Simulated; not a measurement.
# 1T-CdF2 monolayer in a perpendicular field, part 2 of 4

Aim: how the 1T-CdF2 monolayer screens a field along its normal, and what the field does to its bands. A positive field points along +c.

Plane-wave DFT, PBE-D4, built-in PAW (the session's first sound run).

So far, gap on the k-mesh (eV): step 2 (relaxation) 3.88.

### 3. Atoms held, field 0

A sawtooth potential applies the field, turning back in the middle of the vacuum. With the dipole correction the typed value is the field outside the slab. The induced dipole is small, so the SCF threshold is tight.

The cell differs from the one that the last finished run ended in (c 28.468 → 20.010 Å).

The input, input.yaml:

```yaml
crystal:
  lattice:
    - [3.5312918071, 0.0, 0.0]
    - [-1.7656459035, 3.0581884131, 0.0]
    - [0.0, 0.0, 20.0104672843]
  atoms:
    - { symbol: F, position: [0.6666666667, 0.3333333333, 0.4497646093] }
    - { symbol: Cd, position: [0.0, 0.0, 0.5] }
    - { symbol: F, position: [0.3333333333, 0.6666666667, 0.5502353907] }
kpoints:
  mp_grid: { grid: [18, 18, 1] }
  band_path:
    path: [[0, 0, 0], [0.5, 0, 0], [0.33333333, 0.33333333, 0], [0, 0, 0]]
    npoints: 16
hamiltonian:
  xc: pbe
  dispersion: d4
scf:
  occupations: { method: fermi_dirac, width: 0.02585 }
  convergence: { dr2_threshold: 1.0e-10 }
efield:
  axis: 3
  dipole_correction: true
  ramp_position: 0.97
  ramp_width: 0.06
  amplitude: 0
output:
  dos: { projected: true, e_range: [-6, 5] }
  bader: true
  write_potential: true
  write_density: true
  volumetric_format: npy
  elf: true
```

Started as:

```
> dft run input.yaml --threads 2 --pin off --max-ram 3072MiB --backend cpu --events-out ev --progress --plain --runs-dir out
```

Numbers of over 12 decimals in the logs are rounded to 6 here.

The program printed:

```text
[...]
Crystal: 3 atoms, lattice volume = 216.100 Å³
Basis set: ecut = 420 eV, 4165 PW (Γ)
Bands: 21, of which v1, the nominal top of the filled ones, is band 17 counted from 1 (16 counted from 0)
Symmetry: 6 space group operations
k-points: 37 of 324 (time reversal used)
[...]
SCF iter   1: F=—  HF=-9872.238858 eV  |F-HF|=—  |Δ(HF+E_count)|=         —  Δρ=5.79e-4  dr2=4.10e-3  ethr=1.77e-3  p=0.000 e·Å  D=1.02e-13 V/Å  ΔV_dip=-0.00 eV  dr2_dipole=2.31e-11  V_vac-E_F(+/−)=6.41/6.41 eV  ⟨swp⟩=7.5  Hψ=4197  notcnv=0
efield: sawtooth ramp at fractional position 0.9700 (set: `efield.ramp_position`, or a place that a band, a saddle search or an elastic batch's reference lends), width 0.0600; the density the first Hamiltonian is built on has a dipole p = 0.000 e·Å; the dipole correction subtracts the counter field D = 1.02e-13 V/Å, which shifts the + side's vacuum level by -0.00 eV against the − side's; the planar-averaged density in the ramp window peaks in size at 1.4e-6 e/Å³
[...]
SCF iter   2: F=—  HF=-9872.237288 eV  |F-HF|=—  |Δ(HF+E_count)|=   1.57e-3  Δρ=2.72e-4  dr2=6.23e-4  ethr=1.20e-5  p=-0.000 e·Å  D=-3.11e-6 V/Å  ΔV_dip=0.00 eV  dr2_dipole=4.39e-11  V_vac-E_F(+/−)=6.65/6.65 eV  ⟨swp⟩=2.4  Hψ=1548  notcnv=0
[...]
SCF iter   8: F=-9872.237869 eV  HF=-9872.237869 eV  |F-HF|=7.64e-11  |Δ(HF+E_count)|=  6.35e-10  Δρ=2.91e-7  dr2=6.07e-11  ethr=1.00e-12  p=-0.000 e·Å  D=-2.99e-8 V/Å  ΔV_dip=0.00 eV  dr2_dipole=5.82e-15  V_vac-E_F(+/−)=6.83/6.83 eV  ⟨swp⟩=3.8  Hψ=2846  notcnv=0
SCF 1 converged in 8 iterations: F = -9872.237869 eV  dr2 = 6.07e-11
[...]
NSCF: frozen V_eff on 49 k-points
efield: sawtooth ramp at fractional position 0.9700 (kept from the solve that this one continues, or follows in the run), width 0.0600; the density the first Hamiltonian is built on has a dipole p = -0.000 e·Å; the dipole correction subtracts the counter field D = -2.99e-8 V/Å, which shifts the + side's vacuum level by +0.00 eV against the − side's; the planar-averaged density in the ramp window peaks in size at 3.6e-8 e/Å³
[...]
SCF converged after 8 iterations
Free energy (F): -9872.237869 eV
[...]
Internal energy: -9872.237869 eV  (E = F + TS)
E sigma→0 (E₀):  -9872.237869 eV
Fermi energy:    -4.081579 eV
Dipole field:    D = -0.000000 V/Å  (p = -0.000000 e·Å, saw-weighted, corrected)
Work function:   Φ+ = 6.8278 eV   Φ− = 6.8279 eV
Levels:          The Fermi level and band energies are counted from a zero that moves with the ramp; work functions are not
[...]
--- Band table (eV; the first three rows and the last of 37) ---
  k-point 0: bands = [... 13 lower, -7.2477, -6.9062, -6.0645, -6.0645, -2.1798, 1.2209, 2.5428, 3.0938]
  k-point 1: bands = [... 13 lower, -7.2293, -6.8927, -6.1083, -6.0725, -2.0914, 1.2830, 2.5904, 3.1471]
  k-point 2: bands = [... 13 lower, -7.2180, -6.8551, -6.2299, -6.0924, -1.8375, 1.4632, 2.7328, 3.3058]
  k-point 36: bands = [... 13 lower, -7.8231, -7.5742, -6.3394, -6.3394, 1.8110, 4.9189, 5.0450, 5.0450]
--- Bader charges: 3 sites ---
  site symbol  charge [e]  shift [e]
     0      F     -0.7201     0.0011
     1     Cd      1.4403     0.0023
     2      F     -0.7201     0.0011
  estimated error of the sums over rays = 2.1e-4 e
```

The job ended after 24 s (2 threads of Arm Neoverse V2, shared host; peak memory 0.48 GiB; 41 s of CPU time).

In the SCF lines HF is the Harris–Foulkes energy and dr2 the Hartree energy of the density residual, in eV; the loop may stop once dr2 is under the threshold and the program's other checks hold. Hψ counts applications of the Hamiltonian.

This step gave:

| Item | Value |
| --- | --- |
| dipole along the normal | -1.54e-7 e·Å |
| gap along the path | 3.885 eV |
| smallest direct gap along the path | 3.885 eV |
| ionisation energy, upper face | 8.811 eV |
| electron affinity, upper face | 4.926 eV |
| gap, the smaller of path and mesh | 3.885 eV |

Running mean over a fixed 2.5 Å (it still follows the layers) of the planar mean; the ramp of the sawtooth is left out. Table of electron's electrostatic potential energy less the Fermi level by z:

```tsv
z (Å)	electron's electrostatic potential energy less the Fermi level (eV)
2.82	6.83
3.26	6.83
3.56	6.83
4.00	6.83
4.30	6.83
4.74	6.83
5.19	6.83
5.48	6.83
5.93	6.83
6.37	6.82
6.67	6.80
7.11	6.66
7.41	6.21
7.86	4.73
8.30	2.72
8.60	1.39
9.04	-0.686
9.49	-2.63
9.78	-3.62
10.23	-3.62
10.52	-2.63
10.97	-0.686
11.41	1.39
11.71	2.72
12.15	4.73
12.60	6.21
12.90	6.66
13.34	6.80
13.64	6.82
14.08	6.83
14.53	6.83
14.82	6.83
15.27	6.83
15.71	6.83
16.01	6.83
16.45	6.83
16.75	6.83
17.19	6.83
```

The density of states has structure finer than the step of the table below, so its rows give means over 0.5 eV, whole bins alone (the curve runs from -6 to 3.9 eV). Peaks (eV: height): -4.51: 6.09, -3.74: 24.2, -2.72: 7.51, -2.44: 10.6, -2.28: 14.6, -2.06: 15.1.

The density of states by energy, zero at the Fermi level of the run, which the smearing sets inside the gap; means over each step:

```tsv
energy (eV)	density of states (states/eV a cell)
-5.5	0
-5.0	0.573
-4.5	2.72
-4.0	4.04
-3.5	4.66
-3.0	3.60
-2.5	4.19
-2.0	4.27
-1.5	0
-1.0	0
-0.5	0
0.0	0
0.5	0
1.0	0
1.5	0
2.0	0.174
2.5	0.291
3.0	0.331
3.5	0.375
```

Projected DOS per atom over height of the atomic layer and energy from the Fermi level. Layers: F Cd F from below.

Ten even steps from '0' (0.00 states/eV) to '9' (3.38 states/eV), each cell a mean:
```
000
000
000
000
000
000
000
000
000
000
000
000
000
939
303
505
505
414
323
101
000
000
```
Columns: height of the atomic layer (Å) from 9 to 11.0; rows upwards: energy from the Fermi level (eV) from -5.96 to 3.85.

Electronic bands along the path, in eV, zero at the Fermi level of the run, which the smearing sets inside the gap:

```tsv
point	band 14	band 15	band 16	band 17	band 18	band 19	band 20	band 21
Γ	-3.17	-2.82	-1.98	-1.98	1.90	5.30	6.62	7.18
halfway	-3.39	-2.73	-2.47	-2.05	3.39	6.40	7.57	8.18
M	-3.88	-3.04	-2.29	-2.01	5.46	7.34	8.55	9.85
halfway	-3.77	-3.16	-2.28	-2.15	5.64	7.88	8.72	10.08
K	-3.74	-3.49	-2.26	-2.26	5.89	9.00	9.13	9.13
halfway	-3.39	-2.79	-2.43	-2.15	3.80	6.74	7.88	8.47
Γ	-3.17	-2.82	-1.98	-1.98	1.90	5.30	6.62	7.18
```

Electrostatic potential energy in the ca plane at fractional y = 0.000, with atoms of Cd within 0.2 Å of it. With pseudopotentials it is smooth inside the atoms' cores, unlike the true potential.

Ten even steps from '0' (-24 eV) to '9' (3 eV), each cell a mean:
```
99999999999999999998720000379999999999999999
99999999999999999999851002689999999999999999
99999999999999999999986557899999999999999999
99999999999999999999988888999999999999999999
99999999999999999999998888999999999999999999
99999999999999999999988778899999999999999999
99999999999999999999874225789999999999999999
99999999999999999999730000589999999999999999
99999999999999999998620000378999999999999999
```
Columns run along c (16.0 Å, from fractional 0.08 to 0.87 of the cell; values clipped at the 3rd and 97th percentile), rows up along a (3.5 Å). Atoms in or near the plane, at fractional coordinates: Cd at (0.50, 0.00).

Valence density in the ca plane at fractional y = 0.000, with atoms of Cd within 0.2 Å of it. It is the smooth field of the valence electrons, not physical close to the nuclei.

Values in e/Å³, 5 rows by 16 columns, each cell a mean:
```
 0  0  0  0  0  0  0  0  8  2  0  0  0  0  0  0
 0  0  0  0  0  0  0  0  0  0  0  0  0  0  0  0
 0  0  0  0  0  0  0  0  0  0  0  0  0  0  0  0
 0  0  0  0  0  0  0  0  1  0  0  0  0  0  0  0
 0  0  0  0  0  0  0  0 13  3  0  0  0  0  0  0
```
Columns run along c (16.0 Å, from fractional 0.08 to 0.87 of the cell), rows up along a (3.5 Å). Atoms in or near the plane, at fractional coordinates: Cd at (0.50, 0.00).

ELF in the ca plane at fractional y = 0.000, with atoms of Cd within 0.2 Å of it. It is the smooth field of the valence electrons, not physical close to the nuclei.

Ten even steps from '0' (0.00) to '9' (0.83), each cell a mean:
```
00000000000000000000136885310000000000000000
00000000000000000000013553100000000000000000
00000000000000000001111111111000000000000000
00000000000000000013431001343100000000000000
00000000000000000024542002453100000000000000
00000000000000000012221001222100000000000000
00000000000000000000012331000000000000000000
00000000000000000000125664200000000000000000
00000000000000000000146996310000000000000000
```
Columns run along c (16.0 Å, from fractional 0.08 to 0.87 of the cell), rows up along a (3.5 Å). Atoms in or near the plane, at fractional coordinates: Cd at (0.50, 0.00).

The gap is 3.88 eV, with the valence edge 8.81 eV and the conduction edge 4.93 eV under the upper vacuum level.

### 4. Atoms held, field 0.1 V/Å

Edit input.yaml of step 3 so:

```diff
@@ -25,6 +25,4 @@
   ramp_width: 0.06
-  amplitude: 0
+  amplitude: 0.1
 output:
-  dos: { projected: true, e_range: [-6, 5] }
-  bader: true
   write_potential: true
@@ -32,2 +30 @@
   volumetric_format: npy
-  elf: true
```

The program printed:

```text
[...]
Crystal: 3 atoms, lattice volume = 216.100 Å³
Basis set: ecut = 420 eV, 4165 PW (Γ)
Bands: 21, of which v1, the nominal top of the filled ones, is band 17 counted from 1 (16 counted from 0)
Symmetry: 6 space group operations
k-points: 37 of 324 (time reversal used)
[...]
--- Band table (eV; the first three rows and the last of 37) ---
  k-point 0: bands = [... 13 lower, -7.2486, -6.9055, -6.0641, -6.0641, -2.1807, 1.2089, 2.3239, 3.0851]
  k-point 1: bands = [... 13 lower, -7.2304, -6.8919, -6.1080, -6.0722, -2.0923, 1.2707, 2.3736, 3.1302]
  k-point 2: bands = [... 13 lower, -7.2195, -6.8541, -6.2296, -6.0920, -1.8384, 1.4499, 2.5221, 3.2649]
  k-point 36: bands = [... 13 lower, -7.8225, -7.5739, -6.3476, -6.3308, 1.8105, 4.9158, 5.0259, 5.0603]
[key lines of the parts left out:]
SCF converged after 11 iterations
Free energy (F): -9872.238572 eV
Fermi energy:    -4.081893 eV
Dipole field:    D = 0.011781 V/Å  (p = 0.014069 e·Å, saw-weighted, corrected)
```

Run time: 16 s. Hardware: 2 threads; peak memory 0.46 GiB; 28 s of CPU time.

The dipole is 0.0141 e·Å, and the gap 3.883 eV.

### 5. Single point, field -0.1 V/Å

Edit input.yaml of step 4 so:

```diff
@@ -25,3 +25,3 @@
   ramp_width: 0.06
-  amplitude: 0.1
+  amplitude: -0.1
 output:
```

The program printed:

```text
[...]
Crystal: 3 atoms, lattice volume = 216.100 Å³
Basis set: ecut = 420 eV, 4165 PW (Γ)
Bands: 21, of which v1, the nominal top of the filled ones, is band 17 counted from 1 (16 counted from 0)
Symmetry: 6 space group operations
k-points: 37 of 324 (time reversal used)
[...]
--- Band table (eV; the first three rows and the last of 37) ---
  k-point 0: bands = [... 13 lower, -7.2486, -6.9055, -6.0641, -6.0641, -2.1807, 1.2089, 2.3239, 3.0852]
  k-point 1: bands = [... 13 lower, -7.2304, -6.8919, -6.1080, -6.0722, -2.0923, 1.2707, 2.3736, 3.1302]
  k-point 2: bands = [... 13 lower, -7.2195, -6.8541, -6.2296, -6.0920, -1.8384, 1.4499, 2.5222, 3.2649]
  k-point 36: bands = [... 13 lower, -7.8225, -7.5739, -6.3476, -6.3308, 1.8105, 4.9158, 5.0259, 5.0603]
[key lines of the parts left out:]
SCF converged after 11 iterations
Free energy (F): -9872.238572 eV
Fermi energy:    -4.081893 eV
Dipole field:    D = -0.011781 V/Å  (p = -0.014069 e·Å, saw-weighted, corrected)
```

Wall time 15 s (2 threads); peak memory 0.47 GiB; 28 s of CPU time.

The dipole is -0.0141 e·Å, and the gap 3.883 eV.

### 6. Atoms held, field 0.2 V/Å

Edit input.yaml of step 5 so:

```diff
@@ -25,3 +25,3 @@
   ramp_width: 0.06
-  amplitude: -0.1
+  amplitude: 0.2
 output:
```

The program printed:

```text
[...]
Crystal: 3 atoms, lattice volume = 216.100 Å³
Basis set: ecut = 420 eV, 4165 PW (Γ)
Bands: 21, of which v1, the nominal top of the filled ones, is band 17 counted from 1 (16 counted from 0)
Symmetry: 6 space group operations
k-points: 37 of 324 (time reversal used)
[...]
--- Band table (eV; the first three rows and the last of 37) ---
  k-point 0: bands = [... 13 lower, -7.2510, -6.9034, -6.0631, -6.0631, -2.1833, 1.1667, 1.9146, 2.8947]
  k-point 1: bands = [... 13 lower, -7.2339, -6.8894, -6.1070, -6.0712, -2.0949, 1.2270, 1.9661, 2.9422]
  k-point 2: bands = [... 13 lower, -7.2241, -6.8512, -6.2285, -6.0911, -1.8412, 1.4023, 2.1200, 3.0835]
  k-point 36: bands = [... 13 lower, -7.8234, -7.5729, -6.3553, -6.3218, 1.8088, 4.9064, 5.0030, 5.0719]
[key lines of the parts left out:]
SCF converged after 11 iterations
Free energy (F): -9872.240683 eV
Fermi energy:    -4.082833 eV
Dipole field:    D = 0.023564 V/Å  (p = 0.028141 e·Å, saw-weighted, corrected)
```

The job ended after 16 s (2 threads; peak memory 0.46 GiB).

The dipole is 0.0281 e·Å, and the gap 3.880 eV.

### 7. Single point, field -0.2 V/Å

Edit input.yaml of step 6 so:

```diff
@@ -25,3 +25,3 @@
   ramp_width: 0.06
-  amplitude: 0.2
+  amplitude: -0.2
 output:
```

The program printed:

```text
[...]
Crystal: 3 atoms, lattice volume = 216.100 Å³
Basis set: ecut = 420 eV, 4165 PW (Γ)
Bands: 21, of which v1, the nominal top of the filled ones, is band 17 counted from 1 (16 counted from 0)
Symmetry: 6 space group operations
k-points: 37 of 324 (time reversal used)
[...]
--- Band table (eV; the first three rows and the last of 37) ---
  k-point 0: bands = [... 13 lower, -7.2510, -6.9034, -6.0631, -6.0631, -2.1833, 1.1667, 1.9146, 2.8947]
  k-point 1: bands = [... 13 lower, -7.2339, -6.8894, -6.1070, -6.0712, -2.0949, 1.2270, 1.9661, 2.9422]
  k-point 2: bands = [... 13 lower, -7.2241, -6.8512, -6.2285, -6.0911, -1.8412, 1.4023, 2.1200, 3.0835]
  k-point 36: bands = [... 13 lower, -7.8234, -7.5729, -6.3553, -6.3218, 1.8088, 4.9064, 5.0030, 5.0719]
[key lines of the parts left out:]
SCF converged after 11 iterations
Free energy (F): -9872.240683 eV
Fermi energy:    -4.082833 eV
Dipole field:    D = -0.023564 V/Å  (p = -0.028142 e·Å, saw-weighted, corrected)
```

Run time: 16 s. Hardware: 2 threads; peak memory 0.46 GiB.

The dipole is -0.0281 e·Å, and the gap 3.880 eV.

### 8. Atoms held, field 0.35 V/Å

Edit input.yaml of step 7 so:

```diff
@@ -25,4 +25,6 @@
   ramp_width: 0.06
-  amplitude: -0.2
+  amplitude: 0.35
 output:
+  dos: { projected: true, e_range: [-6, 5] }
+  bader: true
   write_potential: true
@@ -30 +32,2 @@
   volumetric_format: npy
+  elf: true
```

The program printed:

```text
[...]
Crystal: 3 atoms, lattice volume = 216.100 Å³
Basis set: ecut = 420 eV, 4165 PW (Γ)
Bands: 21, of which v1, the nominal top of the filled ones, is band 17 counted from 1 (16 counted from 0)
Symmetry: 6 space group operations
k-points: 37 of 324 (time reversal used)
[...]
k-point 2: bands = [... 13 lower, -7.2363, -6.8437, -6.2255, -6.0884, -1.8488, 1.1689, 1.6178, 2.7957]
  k-point 36: bands = [... 13 lower, -7.8274, -7.5700, -6.3658, -6.3075, 1.8042, 4.8790, 4.9601, 5.0811]
--- Bader charges: 3 sites ---
  site symbol  charge [e]  shift [e]
     0      F     -0.7271     0.0011
     1     Cd      1.4402     0.0023
     2      F     -0.7131     0.0012
  estimated error of the sums over rays = 2.0e-4 e
[key lines of the parts left out:]
SCF converged after 11 iterations
Free energy (F): -9872.246488 eV
Fermi energy:    -4.085465 eV
Dipole field:    D = 0.041250 V/Å  (p = 0.049262 e·Å, saw-weighted, corrected)
```

It took 23 s on 2 threads; peak memory 0.46 GiB.

The dipole is 0.0493 e·Å, and the gap 3.870 eV.

### 9. Response, atoms held

This step: plane-wave DFT, PBE-D4, built-in PAW; response to a field along the normal, atoms held.

The dipoles give the slope, and the difference of two potentials shows where the field is screened.

This step gave:

| Item | Value |
| --- | --- |
| equivalent conductor thickness p/(ε₀AE) | 2.357 Å |
| distance between the outer atoms | 2.010 Å |

Table of dipole of the cell by applied field:

```tsv
applied field (V/Å)	dipole of the cell (e·Å)
-0.200	-0.0281
-0.100	-0.0141
0.000	-1.5e-7
0.100	0.0141
0.200	0.0281
0.350	0.0493
```

Local field over the applied field, running mean. From the potentials at -0.1 and 0.1 V/Å; running mean over 2.5 Å. The local field over applied field by z:

```tsv
z (Å)	local field over applied field
4.00	1.000
4.45	1.000
4.89	1.000
5.19	1.000
5.63	0.998
6.08	0.995
6.52	0.983
6.97	0.953
7.26	0.914
7.71	0.825
8.15	0.711
8.60	0.582
9.04	0.459
9.34	0.388
9.78	0.327
10.23	0.327
10.67	0.388
10.97	0.459
11.41	0.582
11.86	0.711
12.30	0.825
12.75	0.914
13.04	0.953
13.49	0.983
13.93	0.995
14.38	0.998
14.82	1.000
15.12	1.000
15.56	1.000
16.01	1.000
```

Electrons, planar mean, per unit field. Table of induced electron density by z:

```tsv
z (Å)	induced electron density (e/Å³ per V/Å)
4.00	4.1e-8
4.30	9.6e-8
4.59	2.5e-7
5.04	9.5e-7
5.34	2.2e-6
5.63	5.2e-6
5.93	1.2e-5
6.23	2.8e-5
6.67	9.2e-5
6.97	2.0e-4
7.26	4.1e-4
7.56	8.1e-4
7.86	0.00150
8.15	0.00246
8.60	0.00252
8.89	0.00131
9.19	0.00249
9.49	7.3e-4
9.78	-5.0e-5
10.23	5.0e-5
10.52	-7.3e-4
10.82	-0.00249
11.12	-0.00131
11.41	-0.00252
11.86	-0.00246
12.15	-0.00150
12.45	-8.1e-4
12.75	-4.1e-4
13.04	-2.0e-4
13.34	-9.2e-5
13.79	-2.8e-5
14.08	-1.2e-5
14.38	-5.2e-6
14.67	-2.2e-6
14.97	-9.5e-7
15.42	-2.5e-7
15.71	-9.6e-8
16.01	-4.1e-8
```

The smaller of the gaps on the path and on the k-mesh, counted as 0 under 0.03 eV; in a wide-gap layer a fall can come from a state in the tilted vacuum. Gap against applied field:

```tsv
applied field (V/Å)	gap (eV)
-0.200	3.88
-0.100	3.88
0.000	3.88
0.100	3.88
0.200	3.88
0.350	3.87
```

By hand: between -0.1 and 0.1 V/Å the dipole changes by 0.02814 e·Å, a slope of 0.1407 e·Å²/V. A perfect conductor of thickness t has p = ε₀AEt, so t = 180.95 × 0.1407 / 10.799 = 2.36 Å (e/ε₀ = 180.95 V·Å, A in Å²).

The induced dipole is that of a conductor 2.36 Å thick.

(Part 2 of 4 ends here.)

[Logs are printed without paths, hosts, clocks, repeated set-up lines and the standing remarks that a program may print on its own settings, such as how far it seeks lower states.]

[Hosts, paths, dates, database ids (printed as entryN), source tags and the programs' standing remarks are cut or masked in the printed files.]

[Maps of the electrostatic potential energy from the program leave out the sawtooth potential of an applied field or a dipole correction, so their vacuum need not be flat; planar profiles and work functions include it.]

[The density of states shown here was stored with 400 of the rows of the run's finer table, so its peaks can read low, often by over a quarter, or be missed, and its means over a window can be off by a tenth or more.]
